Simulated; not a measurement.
# Quasiparticle gap of MgI2/MgI2 (1T bilayer), part 2 of 2

Wanted: the gap of MgI2/MgI2 (1T bilayer) with a many-body correction, and the time that it takes.

PBE, then G0W0 on it, plane waves, PAW. Known limits of the many-body steps: finite bands, screening cutoff and k mesh; no spin-orbit coupling in G0W0.

So far. Step 3 (Bands along the symmetry lines): Over mesh and path the gap is 3.524 eV, from k = Γ to k = (0.500, 0.000, 0.000). The least direct gap found is 3.951 eV, at k = Γ. The program's warnings for this run: xc potential rough in thin density.

### Step 4. The quasiparticle correction

G0W0 replaces the xc potential by a self-energy built once from the orbitals of the start. Levels are corrected in the window of bands that the input names, at points of the mesh.

This step: G0W0 on PBE, plane waves, PAW.

The input, input.yaml:

```yaml
crystal:
  lattice:
    - [4.1273425794, 0.0, 0.0]
    - [-2.0636712897, 3.5743835239, 0.0]
    - [0.0, 0.0, 44.9]
  atoms:
    - { symbol: Mg, position: [0.0, 0.0, 0.4164287295] }
    - { symbol: I, position: [0.3333333333, 0.6666666667, 0.4538628034] }
    - { symbol: I, position: [0.6666666667, 0.3333333333, 0.3789632776] }
    - { symbol: Mg, position: [0.0, 0.0, 0.5835712705] }
    - { symbol: I, position: [0.6666666667, 0.3333333333, 0.6210367224] }
    - { symbol: I, position: [0.3333333333, 0.6666666667, 0.5461371966] }
  periodic: [true, true, false]
kpoints:
  mp_grid: { grid: [3, 3, 1] }
hamiltonian:
  xc: pbe
scf:
  occupations: { method: fixed }
  convergence: { dr2_threshold: 1.0e-10 }
gw:
  n_empty_bands: 976
  ecut_chi: 75.0
  qp_bands: [v2, c2]
  qp_kpoints: band_edges
  screening: { model: contour_deformation }
```

Launch:

```sh
$ dft run input.yaml --threads 4 --pin off --max-ram 17510MiB --backend cpu --events-out ev --progress --plain --runs-dir out
```

Numbers of over 12 decimals in the logs are rounded to 6 here.

What it wrote:

```text
[...]
Crystal: 6 atoms, lattice volume = 662.396 Å³
Basis set: ecut = 420 eV, 12787 PW (Γ)
Bands: 53, of which v1, the nominal top of the filled ones, is band 44 counted from 1 (43 counted from 0)
Symmetry: 12 space group operations
[...]
k-points: 3 of 9 (time reversal used)
[...]
SCF iter   1: F=—  HF=-33905.295247 eV  |F-HF|=—  |Δ(HF+E_count)|=         —  Δρ=5.16e-4  dr2=3.76e-3  ethr=1.77e-3  ⟨swp⟩=8.3  Hψ=744  notcnv=0  defer=21
[...]
SCF iter  10: F=-33905.293042 eV  HF=-33905.293042 eV  |F-HF|=4.37e-11  |Δ(HF+E_count)|=  7.20e-10  Δρ=4.39e-8  dr2=1.12e-11  ethr=1.00e-12  ⟨swp⟩=37.3  Hψ=1202  notcnv=0
SCF 1 converged in 10 iterations: F = -33905.293042 eV  dr2 = 1.12e-11
[...]
G₀W₀ screening: q 1/3
[... further progress lines ...]
[...]
SCF converged after 10 iterations
Free energy (F): -33905.293042 eV
[...]
Internal energy: -33905.293042 eV  (E = F + TS)
E sigma→0 (E₀):  -33905.293042 eV
Fermi energy:    -6.294357 eV
[...]
--- Band table (eV) ---
  k-point 0: bands = [... 40 lower, -6.3279, -6.3279, -6.2944, -6.2944, -2.3567, -1.9685 (-1.9685°), -1.4101 (-1.4101°), -1.3215 (-1.3215°), ... 5 higher]
  k-point 1: bands = [... 40 lower, -7.1270, -6.7380, -6.6845, -6.6416, -2.3107, -2.1706, -1.0051, -0.6616 (-0.6616°), ... 5 higher]
  k-point 2: bands = [... 40 lower, -7.4083, -7.1643, -7.1125, -6.8762, -2.0515, -1.7869, -0.2922, -0.1381, ... 5 higher]
  ° read free of the cell's end (the report's vacuum.weakly_bound_levels)
--- G₀W₀: contour deformation, 6 samples at zero and on the imaginary axis and 1 off it, 9 q-points, 976 empty bands' worth ---
  eigenvalues of the whole cell's RPA ε∞ on this k-mesh (on a slab, of 1 + 4πα/V) = 1.2233, 2.2766, 2.2766; static W/v taken at q = 0 is 0.516623
  bands read: the sum over 1020 bands ends inside a degenerate multiplet in 1 slot, whose members it reads at an even weight; the widest, k=0: bands 1020 to 1021 (counted from 1) at 1/2 each
  gw.qp_kpoints: band_edges: 3 of 3 stored k-points solved, in 1 pass; an edge of the gap read off the rows below is read off those points alone
    ik  band        ε_KS         Σx   Σc(E_QP)       V_xc       Z   E_QP_lin       E_QP  E_QP is
     0    43     -6.2944   -17.9488     1.7507   -15.0760  0.7867    -7.4364    -7.4164  root
     0    44     -6.2944   -17.9488     1.7507   -15.0760  0.7867    -7.4364    -7.4164  root
     0    45     -2.3567    -6.5158    -3.3412   -10.5067  0.8197    -1.7016    -1.7070  root
     0    46     -1.9685    -6.7251    -3.4404   -10.9442  0.8147    -1.1813    -1.1898  root
     1    43     -6.6845   -17.5542     1.8165   -14.5790  0.7837    -7.8658    -7.8431  root
     1    44     -6.6416   -17.6037     1.8030   -14.6555  0.7843    -7.8086    -7.7867  root
     1    45     -2.3107    -6.2779    -3.4316   -10.4130  0.8074    -1.6005    -1.6071  root
     1    46     -2.1706    -6.3845    -3.5017   -10.6313  0.8051    -1.4178    -1.4255  root
     2    43     -7.1125   -17.0109     1.8322   -13.9895  0.7817    -8.3267    -8.3016  root
     2    44     -6.8762   -17.1687     1.7578   -14.3125  0.7851    -7.9941    -7.9745  root
     2    45     -2.0515    -6.6012    -3.3508   -10.6491  0.8072    -1.3478    -1.3543  root
     2    46     -1.7869    -7.1485    -3.4558   -11.3956  0.8025    -0.9866    -0.9955  root
```

Run time: 13 min. Hardware: 4 threads of Arm Neoverse V1, shared host; peak memory 13 GiB; 51 min of CPU time.

This step gave:

| Property | Result |
| --- | --- |
| bands summed | 1020 |
| plane waves in the screening matrix | 933 |
| q-points in the mesh | 9 |
| G0W0 gap over the corrected points | 5.709 eV |
| k of the valence top | 0, 0, 0 |
| k of the conduction bottom | 0, 0, 0 |
| starting gap on the mesh | 3.938 eV |
| Z at the valence top | 0.7867 |
| Z at the conduction bottom | 0.8197 |
| least direct G0W0 gap over the corrected points | 5.709 eV |

Over all 3 irreducible mesh points the G0W0 gap is 5.709 eV, direct, at k = Γ. The PBE gap of this run on the mesh is 3.938 eV. The two states that bound the G0W0 gap lie that far apart at the start, so the correction of the gap is 5.709 − 3.938 = +1.771 eV. The start of this run differs from the step before in mesh (6×6×1 and 3×3×1).

Labels follow the order of the start: v1 is the top filled band, c1 the lowest empty one; levels that stay degenerate share a row, the window can cut a multiplet, doubted levels are not marked in this list, bands outside the window were not corrected, and the list may be a part of the corrected levels. The levels before and after the correction (eV, zero at the valence-band top of each column):

```
           conduction bottom  valence top
Kohn-Sham               3.94         0.00
     G0W0               5.71         0.00
```

```
             level  occupation  energy (eV)
Kohn-Sham  Γ v2-v1           2        0.000
Kohn-Sham     Γ c1           0        3.938
Kohn-Sham     Γ c2           0        4.326
     G0W0  Γ v2-v1           2        0.000
     G0W0     Γ c1           0        5.709
     G0W0     Γ c2           0        6.227
```

The parts of the quasiparticle energy for the two states that bound the G0W0 gap, in eV on the run's own scale (QP = start + Σx + Σc − Vxc, with Σc at the quasiparticle energy):

```
             edge  k  band   start       Σx      Σc      Vxc      Z      QP
      valence top  Γ    43  −6.294  −17.949   1.751  −15.076  0.787  −7.416
conduction bottom  Γ    45  −2.357   −6.516  −3.341  −10.507  0.820  −1.707
```

### Step 5. Spin-orbit coupling in PBE

This run has two-component orbitals with spin-orbit coupling.

This step: DFT, PBE with spin-orbit coupling, plane waves, PAW.

input.yaml, the sections that differ from step 4:

```yaml
kpoints:
  mp_grid: { grid: [6, 6, 1] }
  band_path:
    path: [[0.0, 0.0, 0.0], [0.5, 0.0, 0.0], [0.3333333333, 0.3333333333, 0.0]]
    npoints: 1
scf:
  occupations: { method: fixed }
  n_extra_bands: 12
magnetization:
  noncollinear: true
  spin_orbit: true
output:
  eigenvalues: true
  forces: true
  stress: true
# crystal, hamiltonian: as in step 4
# gw: removed
```

What it wrote:

```text
[...]
non-collinear run that drives no moment, with spin-orbit: no starting moment large enough to seed its density (crystal.atoms[].spin), no starting occupations that ask for one, no magnetisation constraint and no magnetic field, so the semilocal B_xc is pinned to zero
Crystal: 6 atoms, lattice volume = 662.396 Å³
Basis set: ecut = 420 eV, 12787 PW (Γ), exchange–correlation on 60×60×640 points (8 copies of the dense FFT grid, shifted against one another)
Bands: 100, of which v1, the nominal top of the filled ones, is band 88 counted from 1 (87 counted from 0)
Symmetry: 12 space group operations + 12 with time reversal
[...]
k-points: 7 of 36 (time reversal used)
Projection manifold: j_resolved (fully-relativistic pseudo-atomic orbitals)
[...]
SCF iter   1: F=—  HF=-33918.070361 eV  |F-HF|=—  |Δ(HF+E_count)|=         —  Δρ=9.27e-3  dr2=1.07e0  dr2_m=0.00e0 (ungated)  ethr=1.24e-3  |M|=0.00e0 ∫|m|=0.00e0 μB  |m|>n=0.0e0 m-floor=0.0e0 τ_xc=0.0e0  β_m=0.30  ⟨swp⟩=2.0  Hψ=3908  notcnv=0  defer=56
[...]
spin=Noncollinear: Resta preconditioning applied to the charge; magnetization (m_x, m_y, m_z) channels mix plain (no charge-response kernel on spin).
SCF iter   2: F=—  HF=-33917.867429 eV  |F-HF|=—  |Δ(HF+E_count)|=   2.03e-1  Δρ=6.29e-3  dr2=4.15e-1  dr2_m=0.00e0 (ungated)  ethr=1.21e-3  |M|=0.00e0 ∫|m|=0.00e0 μB  |m|>n=0.0e0 m-floor=0.0e0 τ_xc=0.0e0  β_m=0.55  ⟨swp⟩=3.1  Hψ=696  notcnv=0  defer=56
[...]
site 1: m = (+0.0000, +0.0000, +0.0000) μB, |m| = 0.0000 μB  (R = 1.20 Å)
  site 2: m = (+0.0000, +0.0000, +0.0000) μB, |m| = 0.0000 μB  (R = 1.20 Å)
  site 3: m = (+0.0000, +0.0000, +0.0000) μB, |m| = 0.0000 μB  (R = 1.20 Å)
  site 4: m = (+0.0000, +0.0000, +0.0000) μB, |m| = 0.0000 μB  (R = 1.20 Å)
  site 5: m = (+0.0000, +0.0000, +0.0000) μB, |m| = 0.0000 μB  (R = 1.20 Å)
Free energy (F): -33917.802820 eV
[...]
Internal energy: -33917.802820 eV  (E = F + TS)
E sigma→0 (E₀):  -33917.802820 eV
Fermi energy:    -5.960502 eV
[...]
--- Forces (eV/Å), atoms counted from 1 ---
  atom   1  Mg     0.00000000     0.00000000    -0.01786783
  atom   2  I     -0.00000000     0.00000000     0.02570235
  atom   3  I      0.00000000    -0.00000000    -0.10444887
  atom   4  Mg    -0.00000000     0.00000000     0.01786783
  atom   5  I      0.00000000    -0.00000000     0.10444887
  atom   6  I     -0.00000000     0.00000000    -0.02570235
  max |Σ_I F_I| component: 1.39e-17 eV/Å
--- 2D stress c σ (N/m, compression-positive) ---
        1.917321       0.000000       0.000000
       -0.000000       1.917321       0.000000
        0.000000       0.000000       0.000000
  P = ½ c Tr σ = 1.9173 N/m
--- Band table (eV; the first three rows and the last of 7) ---
  k-point 0: bands = [... 84 lower, -5.9962, -5.9962, -5.9605, -5.9605, -2.3631, -2.3631, -1.9749 (-1.9749°), -1.9749 (-1.9749°), ... 8 higher]
  k-point 1: bands = [... 84 lower, -6.2785, -6.2785, -6.2302, -6.2302, -1.6641 (-1.6640°), -1.6641 (-1.6640°), -1.4498 (-1.4498°), -1.4498 (-1.4498°), ... 8 higher]
  k-point 2: bands = [... 84 lower, -6.5247, -6.5247, -6.4194, -6.4194, -2.3129, -2.3129, -2.1738, -2.1738, ... 8 higher]
  k-point 6: bands = [... 84 lower, -7.0688, -7.0108, -6.9249, -6.7967, -2.0668, -2.0521, -1.8054, -1.7910, ... 8 higher]
  ° read free of the cell's end (the report's vacuum.weakly_bound_levels)
[key lines of the parts left out:]
SCF converged after 9 iterations
Magnetization: |M| = 0.0000 μB,  M = (+0.0000, +0.0000, +0.0000) μB
```

It took 89 s on 4 threads; peak memory 4.2 GiB; 5.9 min of CPU time.

This step gave:

- gap: 3.168 eV
- valence top at: Γ
- conduction bottom at: M
- least direct gap: 3.597 eV
- cell height: 44.90 Å
- thickness between outer atoms: 10.87 Å
- ionisation potential (top face): 5.960 eV
- electron affinity (top face): 2.792 eV

Over mesh and listed points the gap is 3.168 eV, from k = Γ to k = (0.500, 0.000, 0.000). The least direct gap found is 3.597 eV, at k = Γ. PBE+SOC against PBE: 3.168 − 3.524 = −0.356 eV, with the same mesh, set of files (read in its fully relativistic form for the spin-orbit run) and cutoff, and both edges at the same k points. The spin-orbit run sees mesh and listed points alone, so its gap is an upper bound: the coupling can move an edge off these points, the more so as this crystal has no centre of inversion, and the change over the zone, its sign included where it is small, is not known.

### Step 6. Side by side

Each gap is the least one over the points named; times are wall times on shared hosts, not benchmarks. A G0W0 time includes the run's own self-consistent start. Runs with listed points see these and the mesh alone, so an edge that moves elsewhere is missed. Rows marked * are further runs, not shown as steps, whose inputs differ from the G0W0 step on the same start in the columns given; solver thresholds can differ too.

```
    level   mesh       files, cutoff  bands summed, screening                         points  gap (eV)  valence top      conduction bottom  least direct gap (eV)     time
      PBE  6×6×1  soft_2 PAW, 420 eV                        -                  mesh and path     3.524            Γ  (0.500, 0.000, 0.000)                  3.951     22 s
  PBE+SOC  6×6×1  soft_2 PAW, 420 eV                        -         mesh and listed points     3.168            Γ  (0.500, 0.000, 0.000)                  3.597     89 s
G0W0@PBE*  3×3×1  soft_2 PAW, 420 eV               438, 41 eV  all 3 irreducible mesh points     5.509            Γ                      Γ                  5.509  2.2 min
 G0W0@PBE  3×3×1  soft_2 PAW, 420 eV              1020, 75 eV  all 3 irreducible mesh points     5.709            Γ                      Γ                  5.709   13 min
```

### Step 7. Results

- PBE gap over mesh and path: 3.524 eV, from k = Γ to k = (0.500, 0.000, 0.000)
- G0W0@PBE gap over all 3 irreducible mesh points: 5.709 eV, direct, at k = Γ
- PBE+SOC gap over mesh and listed points: 3.168 eV
- GW settings: 3×3×1 mesh, 976 empty bands, screening to 75 eV
- known limits: finite bands, screening cutoff and k mesh; no spin-orbit coupling in G0W0

What this shows: Over all 3 irreducible mesh points the G0W0 gap is 5.709 eV, direct, at k = Γ. The PBE gap of this run on the mesh is 3.938 eV. The two states that bound the G0W0 gap lie that far apart at the start, so the correction of the gap is 5.709 − 3.938 = +1.771 eV. The valence state moves by −7.416 − (−6.294) = −1.122 eV and the conduction state by −1.707 − (−2.357) = +0.650 eV, on the run's own scale; with 438 bands the edge states move by −0.779 and +0.792 eV, so the split between the edges depends on the bands and cutoff. Over mesh and path, PBE puts the conduction bottom at k = (0.500, 0.000, 0.000), where no G0W0 correction was computed. The G0W0 gap over the whole zone is therefore not known from this run; at its settings it can only be equal to or under the 5.709 eV found, and no correction is carried over from another point. For the start itself the gap is 3.524 eV over mesh and path and 3.938 eV on the mesh of the G0W0 run, in runs that differ in mesh (6×6×1 and 3×3×1). From 438 bands and 41 eV to 1020 bands and 75 eV the gap moves by 5.709 − 5.509 = +0.200 eV; bands and screening cutoff rise together, so their parts are not told apart. Two runs can't test a law of convergence, so the limit is not known. PBE+SOC against PBE: 3.168 − 3.524 = −0.356 eV, with the same mesh, set of files (read in its fully relativistic form for the spin-orbit run) and cutoff, and both edges at the same k points. The spin-orbit run sees mesh and listed points alone, so its gap is an upper bound: the coupling can move an edge off these points, the more so as this crystal has no centre of inversion, and the change over the zone, its sign included where it is small, is not known. What spin-orbit coupling does to the G0W0 levels was not computed, so no sum with the G0W0 gap is formed. The G0W0 runs are scalar-relativistic. No pair of G0W0 runs that differ in the mesh alone is shown (3×3×1 is a supercell whose nearest images lie 12 Å apart), so the error from the mesh is not known here. G0W0 is shown with one set of atomic data (soft_2 PAW), so the error from the files is not known here.

[Paths, hosts, dates, memory and timing lines, banners, echoed tables and standing remarks are left out of the program output.]

[Logs are printed without paths, hosts, clocks, repeated set-up lines and the standing remarks that a program may print on its own settings, such as how far it seeks lower states.]

[Runs of the session that timed out or met a known fault of the program may be left out.]

[Cells called generated may have been cut or substituted from an entry of the Crystallography Open Database or the Materials Project.]

[Hosts, paths, dates, database ids (printed as entryN), source tags and the programs' standing remarks are cut or masked in the printed files.]
